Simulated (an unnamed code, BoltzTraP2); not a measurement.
# KYSe2 (invented, CuAu-ordered zincblende type): band edges, effective masses and transport

Wanted: the gap, valleys, effective masses and constant-relaxation-time transport of KYSe2 (invented, CuAu-ordered zincblende type).

Method: DFT LDA, scalar-relativistic, plane waves, PAW, in the unnamed code.

This is a report of a sequence of runs, with most program output left out.

**1. The structure**

Symmetry: P-4m2, No. 115, tetragonal system. The conventional cell has a = 5.087 Å, b = 5.087 Å, c = 7.194 Å, α = 90.00°, β = 90.00°, γ = 90.00°. Nearest to K lie 4 Se at 3.11 Å. Nearest to Y lie 4 Se at 3.11 Å. Nearest to Se lie 2 K at 3.11 Å and 2 Y at 3.11 Å. Farther neighbours and most contacts between anions are not listed.

Coordinates:

```cif
data_structure
_symmetry_space_group_name_H-M 'P 1'
_symmetry_Int_Tables_number 1
_cell_length_a 5.0868
_cell_length_b 5.0868
_cell_length_c 7.1938
_cell_angle_alpha 90.000
_cell_angle_beta 90.000
_cell_angle_gamma 90.000
_cell_volume 186.14
loop_
_atom_site_label
_atom_site_type_symbol
_atom_site_fract_x
_atom_site_fract_y
_atom_site_fract_z
_atom_site_occupancy
K1 K 0.00000 0.00000 0.00000 1
Y2 Y 0.50000 0.50000 0.50000 1
Se3 Se 0.00000 0.50000 0.25000 1
Se4 Se 0.50000 0.00000 0.75000 1
```

**2. A first look on a coarse mesh**

A coarse mesh with broad smearing shows cheaply whether there is a gap and how far the cell is from rest. The later settings follow from it.

Contents of input.yaml:

```yaml
crystal:
  lattice:
    - [5.08677, 0.0, 0.0]
    - [0.0, 5.08677, 0.0]
    - [0.0, 0.0, 7.19378]
  atoms:
    - { symbol: K, position: [0.0, 0.0, 0.0] }
    - { symbol: "Y", position: [0.5, 0.5, 0.5] }
    - { symbol: Se, position: [0.0, 0.5, 0.25] }
    - { symbol: Se, position: [0.5, 0.0, 0.75] }
kpoints:
  mp_grid: { grid: [4, 4, 4] }
hamiltonian:
  xc: lda
scf:
  occupations: { method: gaussian, width: 0.1 }
output:
  forces: true
  stress: true
  eigenvalues: true
```

On the command line:

```
$ dft run input.yaml --threads 2 --pin off --max-ram 5120MiB --backend cpu --events-out ev --progress --plain --runs-dir out
```

Wall time 7.2 s (2 threads of Arm Neoverse N1, shared host); peak memory 0.39 GiB.

A gap read on the k-mesh alone can miss the band edges.

Numbers from this step:

| Item | Value |
| --- | --- |
| free energy | -16012.2270 eV |
| pressure | -6.108 GPa |
| energy per atom | -4003.0568 eV |
| volume per atom | 46.54 Å³ |
| VBM k | -0.5, -0.5, 0 |
| CBM k | 0, 0, 0 |
| gap on the ground-state mesh | 1.779 eV |
| direct gap on the ground-state mesh | 1.881 eV |

Force by atom:

```tsv
atom	x (eV/Å)	y (eV/Å)	z (eV/Å)	size
K1	0.00	0.00	0.00	0.00
Y2	0.00	0.00	0.00	0.00
Se3	0.00	0.00	1.93	1.93
Se4	0.00	0.00	-1.93	1.93
```

The cell starts stretched (-6.1 GPa), and the mesh shows a gap of 1.78 eV.

**3. Rough relaxation**

The start is far from rest, so a rough relaxation on the coarse mesh comes first.

Edit input.yaml of step 2 so:

```diff
@@ -20 +20,6 @@
   eigenvalues: true
+relax:
+  adjacent_minimum: "off"
+  f_tol: 0.05
+  max_steps: 80
+  cell: { stress_tol: 0.5 }
```

The job ended after 77 s (2 threads; peak memory 0.43 GiB; 2.5 min of CPU time).

Step by step:

```tsv
step	energy less that of the first step (eV)	largest force component (eV/Å)	pressure (GPa)	volume (Å³)
1	0.0000	1.9319	-6.11	186.14
2	-1.0709	1.2204	-5.07	173.43
3	-1.7852	0.0722	-1.75	155.65
4	-1.8533	0.3704	0.45	147.03
5	-1.8923	0.1261	0.35	145.23
6	-1.9187	0.2108	0.19	142.60
7	-1.9284	0.0726	0.12	143.83
8	-1.9315	0.0069	0.05	144.39
9*	-1.9301	0.0065	0.04	144.39
```

Relaxation steps marked * repeat the geometry before them on a plane-wave basis chosen anew for their cell, so energy and pressure can jump there.

Forces are held to the 8 operations that the run works with; a distortion that breaks them can't arise in this run.

```tsv
cell as run	before	after	change
a (Å)	5.087	4.376	-14.0 %
b (Å)	5.087	4.376	-14.0 %
c (Å)	7.194	7.541	+4.8 %
volume (Å³/atom)	46.54	36.10	-22.4 %
```

The atoms that moved most (Å, as changes of fractional coordinates times the final cell):

```tsv
atom	dx	dy	dz	length
Se3	0.000	0.000	0.330	0.330
Se4	0.000	0.000	-0.330	0.330
```

Final coordinates:

```xyz
4
Lattice="4.3756 0.0000 0.0000 0.0000 4.3756 0.0000 0.0000 0.0000 7.5415" Properties=species:S:1:pos:R:3 pbc="T T T"
K     0.0000    0.0000    0.0000
Y     2.1878    2.1878    3.7707
Se    0.0000    2.1878    2.2150
Se    2.1878    0.0000    5.3265
```

This step gave:

| Property | Result |
| --- | --- |
| free energy | -16014.1572 eV |
| pressure | 0.04290 GPa |
| energy per atom | -4003.5393 eV |
| volume per atom | 36.10 Å³ |
| VBM k | 0, 0, 0 |
| gap on the ground-state mesh | 2.535 eV |
| direct gap on the ground-state mesh | 2.535 eV |

The relaxation ends with a largest force component of 0.0065 eV/Å and a pressure of 0.04 GPa.

**4. Relaxing the structure**

Band edges move by tens of meV for each per cent of volume, so cell and ions are relaxed before anything is read from the bands.

Contents of input.yaml:

```yaml
crystal:
  lattice:
    - [4.3755945734, 0.0, 0.0]
    - [0.0, 4.3755945734, 0.0]
    - [0.0, 0.0, 7.5414804012]
  atoms:
    - { symbol: K, position: [0.0, 0.0, 0.0] }
    - { symbol: "Y", position: [0.5, 0.5, 0.5] }
    - { symbol: Se, position: [0.0, 0.5, 0.293712333] }
    - { symbol: Se, position: [0.5, 0.0, 0.706287667] }
kpoints:
  mp_grid: { grid: [6, 6, 4] }
hamiltonian:
  xc: lda
scf:
  occupations: { method: gaussian, width: 0.02 }
output:
  forces: true
  stress: true
  eigenvalues: true
  write_density: true
  write_potential: true
  elf: true
  volumetric_format: npy
relax:
  adjacent_minimum: "off"
  f_tol: 0.005
  max_steps: 80
  cell: { stress_tol: 0.05 }
```

It took 34 s on 2 threads; peak memory 0.43 GiB.

Little changed from the start: no atom moved by 0.005 Å and no cell edge by 0.1 %.

Numbers from this step:

```
free energy                         : -16014.1594 eV
pressure                            : 0.01083 GPa
energy per atom                     : -4003.5399 eV
volume per atom                     : 36.14 Å³
gap on the ground-state mesh        : 2.532 eV
direct gap on the ground-state mesh : 2.532 eV
```

Electrostatic potential energy in the ac plane at fractional y = 0.000, with atoms of K and Se within 0.2 Å of it. With pseudopotentials it is smooth inside the atoms' cores, unlike the true potential.

Ten even steps from '0' (-31 eV) to '9' (10 eV), each cell a mean:
```
00278999998610
01588999998731
56789999999876
88898876789988
99998544468999
99986456547999
99985477646999
99985467547999
99997445458999
99998755579999
99999988899999
99999999999999
99999999999999
99999999999999
99999999999999
99999999999999
99999999999999
99999999999999
99999999999999
88999999999998
67889999999887
23688999998752
00378999998610
00168999988500
```
Columns run along a (4.4 Å; values clipped at the 3rd and 97th percentile), rows up along c (7.5 Å). Atoms in or near the plane, at fractional coordinates: K at (0.00, 0.00), Se at (0.50, 0.71).

Valence density in the ac plane at fractional y = 0.000, with atoms of K and Se within 0.2 Å of it. It is the smooth field of the valence electrons, not physical close to the nuclei.

Ten steps, logarithmic in the rise over the least value, from '0' (0 e/Å³) to '9' (35 e/Å³), each cell a mean:
```
55310000000245
44210000000134
22100001000012
00001112110000
00001233321000
00012477631000
00012589842100
00012589731000
00011356421000
00001122211000
00000111100000
00000000000000
00000000000000
00000000000000
00000000000000
00000000000000
00000000000000
00000000000000
00000000000000
00000000000000
11000000000011
33200000000123
54310000000245
55310000000245
```
Columns run along a (4.4 Å), rows up along c (7.5 Å). Atoms in or near the plane, at fractional coordinates: K at (0.00, 0.00), Se at (0.50, 0.71).

ELF in the ac plane at fractional y = 0.000, with atoms of K and Se within 0.2 Å of it. It is the smooth field of the valence electrons, not physical close to the nuclei.

Ten even steps from '_' (0.00) to '@' (0.87), each cell a mean:
```
%%@@@@**..__..--..__::%%@@@@
@@@@%%--__::++**==....++@@@@
%%##--..::**%%%%%%++....++%%
--::__::**%%@@@@@@%%++....::
____::**%%@@@@%%@@@@%%==..__
__..++%%@@%%**++##@@@@##--__
__::**%%@@##--..==%%@@%%++..
__::**%%@@##==::++%%%%%%++..
__..++%%%%%%##**%%%%%%##==..
__..==##%%%%%%%%%%%%%%**--__
____::++##%%%%%%%%%%**==..__
____..::++########**==::____
________::--==++==--..______
__________..::::....________
____________________________
____________________________
____________________________
____________________________
____________________________
....______________________..
##**--..______________::==**
@@@@%%++..__________::**@@@@
@@@@@@##::__________==%%@@@@
**@@@@##::__________==@@@@%%
```
Columns run along a (4.4 Å), rows up along c (7.5 Å). Atoms in or near the plane, at fractional coordinates: K at (0.00, 0.00), Se at (0.50, 0.71).

**5. Tighter thresholds**

The runs that follow take small differences, which need a base closer to rest than an ordinary relaxation gives.

Contents of input.yaml:

```yaml
crystal:
  lattice:
    - [4.3761593424, 0.0, 0.0]
    - [0.0, 4.3761593424, 0.0]
    - [0.0, 0.0, 7.5487141325]
  atoms:
    - { symbol: K, position: [0.0, 0.0, 0.0] }
    - { symbol: "Y", position: [0.5, 0.5, 0.5] }
    - { symbol: Se, position: [0.0, 0.5, 0.2939272854] }
    - { symbol: Se, position: [0.5, 0.0, 0.7060727146] }
kpoints:
  mp_grid: { grid: [6, 6, 4] }
hamiltonian:
  xc: lda
scf:
  occupations: { method: fixed }
output:
  forces: true
  stress: true
  eigenvalues: true
relax:
  adjacent_minimum: "off"
  f_tol: 0.001
  max_steps: 60
  cell: { stress_tol: 0.01 }
```

The job ended after 41 s (2 threads; peak memory 0.43 GiB).

Relaxation path:

```tsv
step	energy less that of the first step (eV)	largest force component (eV/Å)	pressure (GPa)	volume (Å³)
1	0.0000	0.0019	0.01	144.56
2	0.0000	0.0009	0.00	144.61
3	0.0000	0.0006	0.00	144.61
4*	0.0000	0.0006	0.00	144.61
```

Relaxation steps marked * repeat the geometry before them on a plane-wave basis chosen anew for their cell, so energy and pressure can jump there.

The run keeps the 8 symmetry operations that it works with, so distortions that break them were not tested.

```tsv
conventional cell, symmetrised	before	after	change
a (Å)	4.376	4.375	-0.0 %
b (Å)	4.376	4.375	-0.0 %
c (Å)	7.549	7.556	+0.1 %
volume (Å³/atom)	36.14	36.15	+0.0 %
```

The relaxed structure:

```cif
data_structure
_symmetry_space_group_name_H-M 'P 1'
_symmetry_Int_Tables_number 1
_cell_length_a 4.3747
_cell_length_b 4.3747
_cell_length_c 7.5564
_cell_angle_alpha 90.000
_cell_angle_beta 90.000
_cell_angle_gamma 90.000
_cell_volume 144.61
loop_
_atom_site_label
_atom_site_type_symbol
_atom_site_fract_x
_atom_site_fract_y
_atom_site_fract_z
_atom_site_occupancy
K1 K 0.00000 0.00000 0.00000 1
Y2 Y 0.50000 0.50000 0.50000 1
Se3 Se 0.00000 0.50000 0.29399 1
Se4 Se 0.50000 0.00000 0.70601 1
```

This step gave:

- pressure: -2.35e-4 GPa
- volume per atom: 36.15 Å³
- gap on the ground-state mesh: 2.528 eV
- direct gap on the ground-state mesh: 2.528 eV

The cell grew by 0.0 % in volume.

**6. Bands over the whole zone**

Transport needs the bands over the whole zone. They are solved at fixed density on 14×14×8 points, with empty bands.

Contents of input.yaml:

```yaml
crystal:
  lattice:
    - [4.3746781709, 0.0, 0.0]
    - [0.0, 4.3746781709, 0.0]
    - [0.0, 0.0, 7.5564352342]
  atoms:
    - { symbol: K, position: [0.0, 0.0, 0.0] }
    - { symbol: "Y", position: [0.5, 0.5, 0.5] }
    - { symbol: Se, position: [0.0, 0.5, 0.2939914541] }
    - { symbol: Se, position: [0.5, 0.0, 0.7060085459] }
kpoints:
  mp_grid: { grid: [6, 6, 4] }
  band_path:
    path:
      - [[0.0, 0.0, 0.0], [0.0, 0.5, 0.0], [0.5, 0.5, 0.0], [0.0, 0.0, 0.0], [0.0, 0.0, 0.5], [0.0, 0.5, 0.5], [0.5, 0.5, 0.5], [0.0, 0.0, 0.5]]
      - [[0.0, 0.5, 0.0], [0.0, 0.5, 0.5]]
      - [[0.5, 0.5, 0.0], [0.5, 0.5, 0.5]]
    npoints: 8
hamiltonian:
  xc: lda
scf:
  occupations: { method: gaussian, width: 0.01 }
  n_extra_bands: 10
output:
  eigenvalues: true
  boltztrap: { nscf_kmesh: [14, 14, 8] }
checkpoint:
  read: start.run
  write: ck
  compress: false
  write_wavefunctions: false
  write_every: 100000
```

Run time: 80 s. Hardware: 2 threads; peak memory 0.67 GiB.

The electronic bands at the labelled points (eV, zero at the Fermi level of the run; v1 is the highest filled band, c1 the lowest empty one):

```tsv
point	v4	v3	v2	v1	c1	c2	c3	c4
Γ	-2.46	-2.46	-1.26	-1.26	1.26	2.09	2.15	2.72
halfway	-2.39	-2.37	-1.97	-1.34	1.94	2.32	2.60	2.70
X	-2.65	-2.31	-2.07	-1.42	2.41	2.78	2.79	3.00
halfway	-2.38	-2.25	-1.96	-1.61	1.77	1.84	2.66	3.07
M	-2.28	-1.86	-1.86	-1.60	1.34	1.34	2.74	2.80
halfway	-2.40	-2.33	-2.19	-1.55	1.84	1.96	2.61	3.21
Γ	-2.46	-2.46	-1.26	-1.26	1.26	2.09	2.15	2.72
halfway	-2.45	-2.45	-1.28	-1.28	1.50	2.10	2.39	2.73
Z	-2.44	-2.44	-1.30	-1.30	1.71	2.17	2.73	2.95
halfway	-2.61	-2.38	-1.82	-1.36	2.02	2.70	2.74	2.88
R	-2.59	-2.31	-1.86	-1.43	2.49	2.88	2.97	3.01
halfway	-2.46	-2.25	-1.95	-1.77	1.81	1.93	2.66	3.26
A	-2.44	-1.96	-1.86	-1.86	1.35	1.35	2.64	2.94
halfway	-2.54	-2.36	-2.05	-1.68	1.94	2.14	2.75	3.37
Z	-2.44	-2.44	-1.30	-1.30	1.71	2.17	2.73	2.95
jump to X	-2.65	-2.31	-2.07	-1.42	2.41	2.78	2.79	3.00
halfway	-2.62	-2.31	-1.96	-1.42	2.45	2.83	2.84	2.99
R	-2.59	-2.31	-1.86	-1.43	2.49	2.88	2.97	3.01
jump to M	-2.28	-1.86	-1.86	-1.60	1.34	1.34	2.74	2.80
halfway	-2.36	-1.86	-1.86	-1.77	1.34	1.34	2.70	2.99
A	-2.44	-1.96	-1.86	-1.86	1.35	1.35	2.64	2.94
```

On this path the gap is direct, 2.53 eV, with the valence top at Γ and the conduction bottom at Γ.

**7. Curvature at the band edges**

Central differences along 13 directions give the curvature at each extremum. Two step lengths are used, which the caption names.

input.yaml, the sections that differ from step 6:

```yaml
kpoints:
  mp_grid: { grid: [6, 6, 4] }
output:
  eigenvalues: true
  eigenstates:
    kpoints:
      - [0.0, 0.0, 0.0]
      - [0.005570013, 0.0, 0.0]
      - [0.0, 0.005570013, 0.0]
      - [0.0, 0.0, 0.009621152]
      - [0.003938594, 0.003938594, 0.0]
      - [0.003938594, -0.003938594, 0.0]
      - [0.003938594, 0.0, 0.006803182]
      - [0.003938594, 0.0, -0.006803182]
      [... 204 more points cut here ...]
# crystal, hamiltonian, scf, checkpoint: as in step 6
```

Wall time 84 s (2 threads); peak memory 0.74 GiB; 2.8 min of CPU time.

This step gave:

```
gap                             : 2.528 eV
least direct gap at the extrema : 2.528 eV
```

Principal masses from central differences at 0.008 and 0.03 1/Å; none where several bands meet, where no mass tensor could be fitted or where the gap at the point is too small for a parabola. Band extrema:

```tsv
band	point	k1	k2	k3	valleys in the zone	degeneracy	E - E_VBM (eV)	direct gap there (eV)	m1 (m_e)	m2 (m_e)	m3 (m_e)	DOS mass of one valley (m_e)	conductivity mass (m_e)	non-parabolicity (1/eV)
conduction	Γ	0	0	0	1	1	2.528	2.528	0.352	0.352	0.558	0.41	0.401	-
conduction	M	-0.5	-0.5	0	1	2	2.606	2.941	-	-	-	-	-	-
valence	Γ	0	0	0	1	2	0	2.528	-	-	-	-	-	-
valence	M	-0.5	-0.5	0	1	1	-0.3344	2.941	0.822	5.78	5.78	3.02	1.92	-
```

Cartesian directions of the cell. Directional masses, by row:

```tsv
band	point	branch from the edge	offset from the edge (eV)	m along 100 (m_e)	m along 010 (m_e)	m along 001 (m_e)	m along 110 (m_e)	m along 101 (m_e)	m along 011 (m_e)	m along 111 (m_e)
conduction	Γ	1	0	0.352	0.352	0.558	0.352	0.432	0.432	0.401
conduction	M	1	0	3.69	3.69	48.9	2.35	6.97	6.97	3.44
conduction	M	2	0	0.956	0.956	48.9	1.13	1.87	1.87	1.68
valence	Γ	1	0	5.51	5.51	7.44	1.94	6.31	6.31	2.57
valence	Γ	2	0	0.461	0.461	7.44	0.543	0.866	0.866	0.786
valence	M	1	0	5.76	5.76	0.822	5.78	1.44	1.44	1.92
```

The band alignment (eV, zero at the valence-band maximum):

```tsv
	energy (eV)
conduction Γ	2.53
conduction M	2.61
conduction M	2.61
valence Γ	0.00
valence Γ	0.00
valence M	-0.33
```

The refined gap is 2.528 eV, within a few meV of the value on the ground-state mesh.

(Part 1 of 2 ends here.)

[Launcher and loader lines and one remark on files are left out of these logs.]

[Logs are printed without paths, hosts, clocks, repeated set-up lines and the standing remarks that a program may print on its own settings, such as how far it seeks lower states.]

[Hosts, paths, dates, database ids (printed as entryN), source tags and the programs' standing remarks are cut or masked in the printed files.]
